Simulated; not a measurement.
# 3-layer 1T-MnSSe (AA) in a perpendicular field

What dipole does a perpendicular field induce in the 3-layer 1T-MnSSe (AA)? A positive field points along +c.

Program: an electronic-structure code. Level of theory: plane-wave DFT, PBE+U-D3(BJ), built-in PAW, in the first sound run; inputs show where later runs differ. Results are calculated unless marked as measured.

**1. Starting point**

The cell holds 9 atoms: 3 Se, 3 Mn and 3 S. Cell: a = 3.408 Å, b = 3.408 Å, c = 59.578 Å, α = 90.0°, β = 90.0°, γ = 120.0°. Regions: layer 1: 1T-MnSSe, 3 atoms (1 Se, 1 Mn and 1 S); layer 2: 1T-MnSSe, 3 atoms (1 Se, 1 Mn and 1 S); layer 3: 1T-MnSSe, 3 atoms (1 Se, 1 Mn and 1 S). Vacuum lies along c.

**2. Relaxing the slab**

The starting cell is a guess, so the in-plane lattice and the atoms are relaxed first, with the slab cut off from its images along the normal.

input.yaml reads:

```yaml
crystal:
  lattice:
    - [3.4079265, 0.0, 0.0]
    - [-1.70396325, 2.9513509232, 0.0]
    - [0.0, 0.0, 59.5779306818]
  atoms:
    - { symbol: Se, position: [0.6666666667, 0.3333333333, 0.380174332] }
    - { symbol: Mn, position: [0.0, 0.0, 0.4052646813], spin: 4.0 }
    - { symbol: S, position: [0.3333333333, 0.6666666667, 0.425929142] }
    - { symbol: Se, position: [0.6666666667, 0.3333333333, 0.4771225951] }
    - { symbol: Mn, position: [0.0, 0.0, 0.5022129443], spin: 4.0 }
    - { symbol: S, position: [0.3333333333, 0.6666666667, 0.5228774049] }
    - { symbol: Se, position: [0.6666666667, 0.3333333333, 0.574070858] }
    - { symbol: Mn, position: [0.0, 0.0, 0.5991612073], spin: 4.0 }
    - { symbol: S, position: [0.3333333333, 0.6666666667, 0.619825668] }
  periodic: [true, true, false]
magnetization:
  spin_polarized: true
kpoints:
  mp_grid: { grid: [12, 12, 1] }
hamiltonian:
  xc: pbe
  dispersion: d3bj
  hubbard: { sites: [{ species: Mn, l: d, u_eff: 2.0 }] }
scf:
  occupations: { method: fermi_dirac, width: 0.05 }
  convergence: { dr2_threshold: 1.0e-09 }
relax:
  f_tol: 0.004
  max_steps: 90
  cell: {}
output:
  write_potential: true
  write_density: true
  volumetric_format: npy
```

Started as:

```sh
dft run input.yaml --threads 4 --pin off --max-ram 12288MiB --backend cpu --events-out ev --progress --plain --runs-dir out
```

Numbers of over 12 decimals in the logs are rounded to 6 here.

Output:

```text
Warning: relax.cell: scf.convergence.dr2_threshold = 1e-9 eV is looser than the 1.52693016629e-10 eV advised for a relaxation that steers and ends on the stress (1e-10 eV for each atom of the cell: 9, times the square of relax.cell.stress_2d_tol = 0.05 N/m over 24.3 Å (the atoms' height at the walk's start and 5 Å past either face), 2.059e-2 GPa, over a crystal's default 0.05). What an SCF threshold leaves in a stress goes as its square root, and in the free energy as the threshold itself, and one threshold admits the most on a small cell: [figures from the program's tests cut] Set scf.convergence.dr2_threshold to 1.52693016629e-10 eV or tighter. [rest of the remark cut]
Se: projections on atomic orbitals take those of the free atom [Ar] 3d10 4s2 4p4, of charge +0.00 (hamiltonian.pseudopotentials.projection_atoms); the dataset's partial waves leave at most 2.3e-6 of an orbital's norm unspanned inside its sphere
Mn: projections on atomic orbitals take those of the free atom [Ne] 3s2 3p6 3d5 4s2, of charge +0.00 (hamiltonian.pseudopotentials.projection_atoms); the dataset's partial waves leave at most 9.0e-7 of an orbital's norm unspanned inside its sphere
S: projections on atomic orbitals take those of the free atom [Ne] 3s2 3p4, of charge +0.00 (hamiltonian.pseudopotentials.projection_atoms); the dataset's partial waves leave at most 1.6e-7 of an orbital's norm unspanned inside its sphere
Engine: dft, aarch64-unknown-linux-gnu
Pseudopotentials: kind: paw
Pseudopotential: Se, paw, valence charge 16, recommended cutoff 420 eV (normal), Se.paw
Pseudopotential: Mn, paw, valence charge 15, recommended cutoff 420 eV (normal), Mn.paw
Pseudopotential: S, paw, valence charge 6, recommended cutoff 420 eV (normal), S.paw
Functional definition: PBE
  parameter kappa = 0.804
  parameter beta = 0.066725
  exchange = pbe_x(kappa = kappa, mu = beta*pi^2/3)
  correlation = pbe_c(beta = beta)
Crystal: 9 atoms, lattice volume = 599.234 Å³
Basis set: ecut = 420 eV, 11731 PW (Γ), exchange–correlation on 48×48×800 points (8 copies of the dense FFT grid, shifted against one another)
Bands: 74, of which v1, the nominal top of the filled ones, is band 56 counted from 1 (55 counted from 0)
Symmetry: 6 space group operations
Space group: P3m1 (ITA 156), of the structure as read, at distance tolerance 8.4e-5 Å
Magnetic group: BNS 156.49 (UNI 1279), of the structure as read, at distance tolerance 8.4e-5 Å
k-points: 19 of 144 (time reversal used)
Non-local potential: Se, projectors of the file, l = 0: 2, l = 1: 2, l = 2: 3, l = 3: 1
Non-local potential: Mn, projectors of the file, l = 0: 3, l = 1: 2, l = 2: 3, l = 3: 1
Non-local potential: S, projectors of the file, l = 0: 2, l = 1: 2, l = 2: 2
PAW form: soft (Blöchl's): semilocal exchange-correlation on the pseudo side does not see the compensation charge
PAW one-centre angular grid: Se, 590 points (default); XC on 64 Gauss nodes
PAW one-centre angular grid: Mn, 590 points (default); XC on 64 Gauss nodes
PAW one-centre angular grid: S, 110 points (default); XC on 64 Gauss nodes
Initial density: superposition of atomic densities (neutral atoms: chi_scale 0, normalization atom)
Starting moments: Σ|m| = 12 μB on 3 of 9 sites
Initial wavefunctions: pseudopotential atomic-orbital guess
Functional: x = pbe(κ = 0.804, μ = 0.219515), c = pbe(β = 0.066725)
SCF iter   1: F=—  HF=-30812.849061 eV  |F-HF|=—  |Δ(HF+E_count)|=         —  Δρ=1.21e-2 (↑1.13e-2 ↓1.21e-2)  dr2=5.21e0  dr2_m=3.91e-1  M=9.328 μB ∫|m|=12.506 μB  β_m=0.30  ethr=3.10e-3  ⟨swp⟩=14.4  Hψ=17984  notcnv=0  defer=39
preconditioner: auto → none  [metal: Δε(μ)=0.026 eV  Ē_g=9.498 eV  σ=0.050 eV  W_gap=0.13  n_scr=38 (ndim 8)  ℏωp=11.5 eV  f_vac=0.699  D(μ)=2.83/eV (n_scr^D=16)  sad-step TF]
SCF iter   2: F=—  HF=-30812.975387 eV  |F-HF|=—  |Δ(HF+E_count)|=   1.26e-1  Δρ=9.33e-3 (↑8.10e-3 ↓9.33e-3)  dr2=2.38e0  dr2_m=2.35e-1  M=9.200 μB ∫|m|=12.410 μB  β_m=0.30  ethr=3.10e-3  ⟨swp⟩=1.7  Hψ=3428  notcnv=0  defer=162
SCF iter   3: F=—  HF=-30813.180279 eV  |F-HF|=—  |Δ(HF+E_count)|=   2.05e-1  Δρ=7.92e-3 (↑7.92e-3 ↓5.15e-3)  dr2=1.77e1  dr2_m=1.56e-1  M=9.235 μB ∫|m|=12.455 μB  β_m=0.30  ethr=2.15e-3  ⟨swp⟩=3.5  Hψ=5249  notcnv=0  defer=188
SCF iter   4: F=—  HF=-30817.015469 eV  |F-HF|=—  |Δ(HF+E_count)|=    3.84e0  Δρ=2.98e-2 (↑2.98e-2 ↓2.74e-2)  dr2=8.49e2  dr2_m=5.21e-1  M=9.386 μB ∫|m|=11.826 μB  β_m=0.30  ethr=2.15e-3  ⟨swp⟩=4.1  Hψ=4990  notcnv=0  defer=263
SCF iter   5: F=—  HF=-30813.610484 eV  |F-HF|=—  |Δ(HF+E_count)|=    3.40e0  Δρ=9.74e-3 (↑9.74e-3 ↓6.26e-3)  dr2=2.03e1  dr2_m=1.06e-1  M=9.332 μB ∫|m|=12.072 μB  β_m=0.30  ethr=2.15e-3  ⟨swp⟩=3.6  Hψ=4399  notcnv=0  defer=239
SCF iter   6: F=—  HF=-30813.200388 eV  |F-HF|=—  |Δ(HF+E_count)|=   4.10e-1  Δρ=4.61e-3 (↑4.61e-3 ↓3.84e-3)  dr2=2.07e0  dr2_m=6.23e-2  M=9.108 μB ∫|m|=12.043 μB  β_m=0.30  ethr=2.15e-3  ⟨swp⟩=2.9  Hψ=4035  notcnv=0  defer=224
SCF iter   7: F=—  HF=-30813.260448 eV  |F-HF|=—  |Δ(HF+E_count)|=   6.01e-2  Δρ=3.30e-3 (↑3.30e-3 ↓2.51e-3)  dr2=1.87e0  dr2_m=3.38e-2  M=9.096 μB ∫|m|=11.989 μB  β_m=0.30  ethr=1.87e-3  ⟨swp⟩=2.4  Hψ=3786  notcnv=0  defer=218
SCF iter   8: F=—  HF=-30813.268558 eV  |F-HF|=—  |Δ(HF+E_count)|=   8.11e-3  Δρ=2.35e-3 (↑2.35e-3 ↓2.12e-3)  dr2=6.47e-1  dr2_m=2.14e-2  M=9.073 μB ∫|m|=11.938 μB  β_m=0.30  ethr=1.68e-3  ⟨swp⟩=2.6  Hψ=3443  notcnv=0  defer=218
SCF iter   9: F=—  HF=-30813.276490 eV  |F-HF|=—  |Δ(HF+E_count)|=   7.93e-3  Δρ=1.86e-3 (↑1.67e-3 ↓1.86e-3)  dr2=1.82e-1  dr2_m=1.43e-2  M=9.072 μB ∫|m|=11.892 μB  β_m=0.30  ethr=5.83e-4  ⟨swp⟩=2.7  Hψ=3991  notcnv=0  defer=226
SCF iter  10: F=—  HF=-30813.288744 eV  |F-HF|=—  |Δ(HF+E_count)|=   1.23e-2  Δρ=1.45e-3 (↑1.36e-3 ↓1.45e-3)  dr2=1.11e-1  dr2_m=1.00e-2  M=9.068 μB ∫|m|=11.852 μB  β_m=0.30  ethr=1.64e-4  ⟨swp⟩=2.1  Hψ=3562  notcnv=0  defer=223
SCF iter  11: F=—  HF=-30813.296332 eV  |F-HF|=—  |Δ(HF+E_count)|=   7.59e-3  Δρ=1.25e-3 (↑1.12e-3 ↓1.25e-3)  dr2=3.60e-2  dr2_m=7.38e-3  M=9.066 μB ∫|m|=11.813 μB  β_m=0.30  ethr=1.00e-4  ⟨swp⟩=1.3  Hψ=2740  notcnv=0  defer=223
SCF iter  12: F=—  HF=-30813.301673 eV  |F-HF|=—  |Δ(HF+E_count)|=   5.34e-3  Δρ=1.04e-3 (↑1.04e-3 ↓1.03e-3)  dr2=4.19e-3  dr2_m=5.80e-3  M=9.065 μB ∫|m|=11.779 μB  β_m=0.30  ethr=3.24e-5  ⟨swp⟩=1.4  Hψ=2701  notcnv=0  defer=222
SCF iter  13: F=—  HF=-30813.305562 eV  |F-HF|=—  |Δ(HF+E_count)|=   3.89e-3  Δρ=9.38e-4 (↑9.34e-4 ↓9.38e-4)  dr2=6.86e-3  dr2_m=4.73e-3  M=9.063 μB ∫|m|=11.750 μB  β_m=0.30  ethr=3.77e-6  ⟨swp⟩=2.5  Hψ=4190  notcnv=0  defer=222
[...]
SCF iter  30: F=—  HF=-30813.433641 eV  |F-HF|=—  |Δ(HF+E_count)|=   1.04e-7  Δρ=3.36e-6 (↑3.36e-6 ↓1.33e-6)  dr2=2.00e-6  dr2_m=1.11e-8  M=9.050 μB ∫|m|=12.368 μB  β_m=0.19  ethr=6.47e-11  ⟨swp⟩=2.7  Hψ=4723  notcnv=0  defer=215  recentre
SCF iter  31: F=—  HF=-30813.433641 eV  |F-HF|=—  |Δ(HF+E_count)|=   7.49e-8  Δρ=1.03e-6 (↑1.03e-6 ↓6.89e-7)  dr2=2.75e-8  dr2_m=2.66e-9  M=9.050 μB ∫|m|=12.368 μB  β_m=0.18  ethr=6.47e-11  ⟨swp⟩=2.5  Hψ=3580  notcnv=0  defer=215
SCF iter  32: F=—  HF=-30813.433641 eV  |F-HF|=—  |Δ(HF+E_count)|=  4.29e-10  Δρ=6.23e-7 (↑6.23e-7 ↓4.95e-7)  dr2=2.65e-9  dr2_m=1.45e-9  M=9.050 μB ∫|m|=12.368 μB  β_m=0.28  ethr=2.47e-11  ⟨swp⟩=2.0  Hψ=3720  notcnv=0  defer=215
SCF iter  33: F=—  HF=-30813.433641 eV  |F-HF|=—  |Δ(HF+E_count)|=   1.11e-9  Δρ=4.19e-7 (↑4.19e-7 ↓3.90e-7)  dr2=2.36e-9  dr2_m=6.29e-10  M=9.050 μB ∫|m|=12.368 μB  β_m=0.27  ethr=2.38e-12  ⟨swp⟩=3.1  Hψ=5322  notcnv=0  defer=215
SCF iter  34: F=—  HF=-30813.433641 eV  |F-HF|=—  |Δ(HF+E_count)|=  3.06e-10  Δρ=3.34e-7 (↑3.15e-7 ↓3.34e-7)  dr2=8.04e-9  dr2_m=3.23e-10  M=9.050 μB ∫|m|=12.368 μB  β_m=0.20  ethr=2.13e-12  ⟨swp⟩=3.4  Hψ=5288  notcnv=0  defer=215  recentre
iter 35 met the thresholds in force, and the SCF goes on: an eigenvalue changes by 0.20 meV, over its tolerance of 0.06 meV (output.eigenvalues, Limitations)
SCF iter  35: F=-30813.433641 eV  HF=-30813.433641 eV  |F-HF|=3.31e-10  |Δ(HF+E_count)|=  4.37e-11  Δρ=2.43e-7 (↑2.43e-7 ↓1.80e-7)  dr2=8.83e-10  dr2_m=2.29e-10  M=9.050 μB ∫|m|=12.368 μB  β_m=0.20  ethr=1.00e-12  ⟨swp⟩=2.2  Hψ=7205  notcnv=0
SCF iter  36: F=-30813.433641 eV  HF=-30813.433641 eV  |F-HF|=2.45e-8  |Δ(HF+E_count)|=  2.98e-10  Δρ=2.33e-7 (↑2.33e-7 ↓2.06e-7)  dr2=2.35e-8  dr2_m=1.64e-10  M=9.050 μB ∫|m|=12.368 μB  β_m=0.13  ethr=1.00e-12  ⟨swp⟩=2.1  Hψ=3074  notcnv=0  defer=215  recentre
SCF iter  37: F=-30813.433641 eV  HF=-30813.433641 eV  |F-HF|=5.00e-9  |Δ(HF+E_count)|=  1.16e-10  Δρ=2.40e-7 (↑2.40e-7 ↓1.71e-7)  dr2=3.04e-9  dr2_m=2.19e-10  M=9.050 μB ∫|m|=12.368 μB  β_m=0.13  ethr=1.00e-12  ⟨swp⟩=2.5  Hψ=3165  notcnv=0  defer=215
SCF iter  38: F=-30813.433641 eV  HF=-30813.433641 eV  |F-HF|=9.46e-11  |Δ(HF+E_count)|=  2.26e-10  Δρ=1.74e-7 (↑1.74e-7 ↓1.64e-7)  dr2=2.85e-10  dr2_m=1.53e-10  M=9.050 μB ∫|m|=12.368 μB  ethr=1.00e-12  ⟨swp⟩=1.6  Hψ=6257  notcnv=0
WARN: dispersion: an atom stands within reach of a switch of its C6 between two reference coordination numbers of its element: through that C6 alone, e_disp changes by 0.025 eV or more while the distances to its neighbours run over a stretch of 0.05 Å that contains this geometry (sites counted from 0 in the run's list of atoms or, in a supercell that it derives, in that cell's: here a list of 9) — site 1 (Mn): coordination number 5.978 (about 5.78 to 6.18 with every neighbour 0.05 Å farther or nearer), switch near 5.763 between the references 9.885 (weight 1.00) and 1.641 (weight 0.00), e_disp changing by some 0.06 eV; [rest of the remark cut]
SCF 1 converged in 38 iterations: F = -30813.433641 eV  dr2 = 2.85e-10
a single-point calculation of the run's input, under the relaxation's own `scf.mixing.negative_modes` where the relaxation goes by `scf.lower_state_search: light` itself or types `scf.max_iter`, was made at the relaxed geometry, from the atoms, in 38 SCF iterations in all. It converged +0.0 meV from the relaxation's final energy, with moments (-0.22, 3.29, -0.16, -0.24, 3.29, -0.16, -0.24, 3.26, -0.15 Bohr magnetons, atom by atom), which does not count as lower, and the relaxation's result stands. No further magnetic order was relaxed to its end, and one can end lower (see `relax.adjacent_minimum`).
SCF converged after 23 iterations
an eigenvalue changed by more than its tolerance at an iteration that met the thresholds in force, so the SCF went on 4 times, its first undamped step at iteration 17: the last check found none over its tolerance
Magnetization: 9.0497 μB (60.0248 up, 50.9752 down)
Absolute magnetization: 12.3244 μB (∫|ρ↑−ρ↓|, with the PAW one-centre terms)
Spin contamination: 1.0631 ħ² per cell (⟨S²⟩ above its minimum at these occupations)
Per-site moments (μB) at R_I (Å): [(-0.216027, 1.030556), (3.293134, 0.977781), (-0.159197, 0.977781), (-0.242247, 1.027866), (3.294618, 0.977117), (-0.156110, 0.977117), (-0.236390, 1.026696), (3.261336, 0.977778), (-0.153237, 0.977778)]
Free energy (F): -30813.433641 eV
Harris-Foulkes:  -30813.433641 eV  (|F-HF|=4.66e-10)
Internal energy: -30813.410457 eV  (E = F + TS)
E sigma→0 (E₀):  -30813.422049 eV
Entropy (-TS):   -0.023184 eV (-2.576 meV/atom)
Fermi energy:    -5.503876 eV
--- Per-component energies (eV) ---
  E_band       = -3695.496079
  E_kinetic    = 1576.969252
  E_local      = -1039798.590815  (includes V_loc(G=0)·N_el)
  E_nonlocal   = -968.505100
  E_hartree    = 518374.602758
  E_xc         = -941.875658
  E_vxc        = -989.074979  (∫ρ·V_xc dr)
  E_hubbard    = 3.249194  (on-site DFT+U / exact-exchange correction)
  E_vhub       = -9.835791  (the Hubbard potential's part of the band-sum identity)
  E_paw        = -11437.395268  (= ΣΔE_a)
  E_vpaw       = -255.663258  (= ΣTr[D̂ρ^β])
  E_aug_tail   = -0.001833  (compensation charges beyond the density's cutoff)
  E_ewald      = 502380.715033
  E_disp       = -2.578019  (pairwise vdW)
  E_smearing   = -0.023184  (= −TS)
  E_closure    = -0.000000  (closes the sum)
  Σ components = -30813.433641   (vs F -30813.433641, Δ=0.00e0)
--- Forces (eV/Å), atoms counted from 1 ---
  atom   1  Se     0.00000000     0.00000000    -0.00010276
  atom   2  Mn     0.00000000    -0.00000000     0.00000644
  atom   3  S     -0.00000000    -0.00000000     0.00005938
  atom   4  Se     0.00000000     0.00000000    -0.00046280
  atom   5  Mn     0.00000000    -0.00000000     0.00008784
  atom   6  S      0.00000000    -0.00000000     0.00071362
  atom   7  Se     0.00000000    -0.00000000    -0.00062513
  atom   8  Mn     0.00000000    -0.00000000    -0.00021033
  atom   9  S      0.00000000    -0.00000000     0.00053412
  max |Σ_I F_I| component: 3.73e-7 eV/Å
--- 2D stress c σ (N/m, compression-positive) ---
        0.003578      -0.000000       0.000000
       -0.000000       0.003578       0.000000
        0.000000       0.000000       0.000000
  P = ½ c Tr σ = 0.0036 N/m
--- Band table (eV; the first three rows and the last of 38) ---
  k-point 0 ↑: bands = [... 52 lower, -6.0555, -5.6095, -5.6095, -5.4770, -5.4770, -5.3400, -5.3400, -5.1131, ... 14 higher]
  k-point 1 ↑: bands = [... 52 lower, -6.3136, -5.9496, -5.7222, -5.7142, -5.5650, -5.5295, -5.4211, -5.0655, ... 14 higher]
  k-point 2 ↑: bands = [... 52 lower, -6.8399, -6.6581, -6.2414, -6.0144, -5.9132, -5.8386, -5.6809, -5.4842, ... 14 higher]
  k-point 18 ↓: bands = [... 52 lower, -3.9097, -3.8486, -3.7678, -3.6922, -3.6653, -3.6486, -3.5826, -3.4710, ... 14 higher]
  the weakly bound empty levels are not read free of the cell's end (hubbard_term)
--- Relaxed structure (7 steps of the walk, 6 accepted, 1 SCFs on fresh bases) ---
  F+E_penalty+E_count = -30813.43364076 eV   max|allowed force component| = 7.136e-4 eV/Å   (the final SCF, on the basis selected at the relaxed cell)
  cell:  # Å, volume = 626.8280 Å³
    - [3.485509, 0, 0]
    - [-1.742754, 3.018539, 0]
    - [0, 0, 59.5779306818]
  atoms:
    - { symbol: Se, position: [0.666667, 0.333333, 0.386718] }
    - { symbol: Mn, position: [8.156830209038897e-18, 0, 0.411569] }
    - { symbol: S, position: [0.333333, 0.666667, 0.432594] }
    - { symbol: Se, position: [0.666667, 0.333333, 0.477288] }
    - { symbol: Mn, position: [-3.356520651475238e-19, 0, 0.501954] }
    - { symbol: S, position: [0.333333, 0.666667, 0.522928] }
    - { symbol: Se, position: [0.666667, 0.333333, 0.567798] }
    - { symbol: Mn, position: [-8.77070186513036e-18, 0, 0.592383] }
    - { symbol: S, position: [0.333333, 0.666667, 0.613408] }
```

Run time: 19 min. Hardware: 4 threads of Arm Neoverse V1, shared host; peak memory 2.3 GiB.

Relaxation path:

```
step  energy less that of the first step (eV)  largest force component (eV/Å)  volume (Å³)
   1                                   0.0000                          0.5378       599.23
   2                                  -0.0844                          0.2309       607.94
   3                                  -0.1169                          0.0499       624.24
   4                                  -0.1160                          0.0596       626.56
   5                                  -0.1182                          0.0079       626.29
   6                                  -0.1184                          0.0088       626.70
   7                                  -0.1184                          0.0008       626.83
  8*                                  -0.1196                          0.0007       626.83
  8*                                  -0.1196                          0.0007       626.83
```

Relaxation steps marked * repeat the geometry before them on a plane-wave basis chosen anew for their cell, so energy and pressure can jump there. Relaxation step 4 was tried and not accepted.

The run keeps the 6 symmetry operations that it works with, so distortions that break them were not tested.

| cell as run | before | after | change |
| --- | --- | --- | --- |
| a (Å) | 3.408 | 3.486 | +2.3 % |
| b (Å) | 3.408 | 3.486 | +2.3 % |

The atoms that moved most (Å, along periodic axes as changes of fractional coordinates times the final cell, across vacuum about the mean position):

```csv
atom,dx,dy,dz,length
Mn8,0.000,0.000,-0.404,0.404
S3,0.000,0.000,0.397,0.397
Se1,0.000,0.000,0.390,0.390
S9,0.000,0.000,-0.382,0.382
Mn2,0.000,0.000,0.376,0.376
Se7,0.000,0.000,-0.374,0.374
Mn5,0.000,0.000,-0.015,0.015
Se4,0.000,0.000,0.010,0.010
```

Final coordinates:

```cif
data_structure
_symmetry_space_group_name_H-M 'P 1'
_symmetry_Int_Tables_number 1
_cell_length_a 3.4855
_cell_length_b 3.4855
_cell_length_c 59.5779
_cell_angle_alpha 90.000
_cell_angle_beta 90.000
_cell_angle_gamma 120.000
_cell_volume 626.83
loop_
_atom_site_label
_atom_site_type_symbol
_atom_site_fract_x
_atom_site_fract_y
_atom_site_fract_z
_atom_site_occupancy
Se1 Se 0.66667 0.33333 0.38672 1
Mn2 Mn 0.00000 0.00000 0.41157 1
S3 S 0.33333 0.66667 0.43259 1
Se4 Se 0.66667 0.33333 0.47729 1
Mn5 Mn 0.00000 0.00000 0.50195 1
S6 S 0.33333 0.66667 0.52293 1
Se7 Se 0.66667 0.33333 0.56780 1
Mn8 Mn 0.00000 0.00000 0.59238 1
S9 S 0.33333 0.66667 0.61341 1
```

Numbers from this step:

```yaml
energy_at_zero_smearing: -30813.4220 eV
total_moment: 9.050 μB
```

Site moment by atom:

```
atom  site moment (μB)
 Se1             -0.22
 Mn2              3.29
  S3             -0.16
 Se4             -0.24
 Mn5              3.29
  S6             -0.16
 Se7             -0.24
 Mn8              3.26
  S9             -0.15
```

The lattice constant a goes from 3.408 to 3.486 Å.

(Part 1 of 4 ends here.)

[Logs are printed without paths, hosts, clocks, repeated set-up lines and the standing remarks that a program may print on its own settings, such as how far it seeks lower states.]

[Hosts, paths, dates, database ids (printed as entryN), source tags and the programs' standing remarks are cut or masked in the printed files.]

[Maps of the electrostatic potential energy from the program leave out the sawtooth potential of an applied field or a dipole correction, so their vacuum need not be flat; planar profiles and work functions include it.]
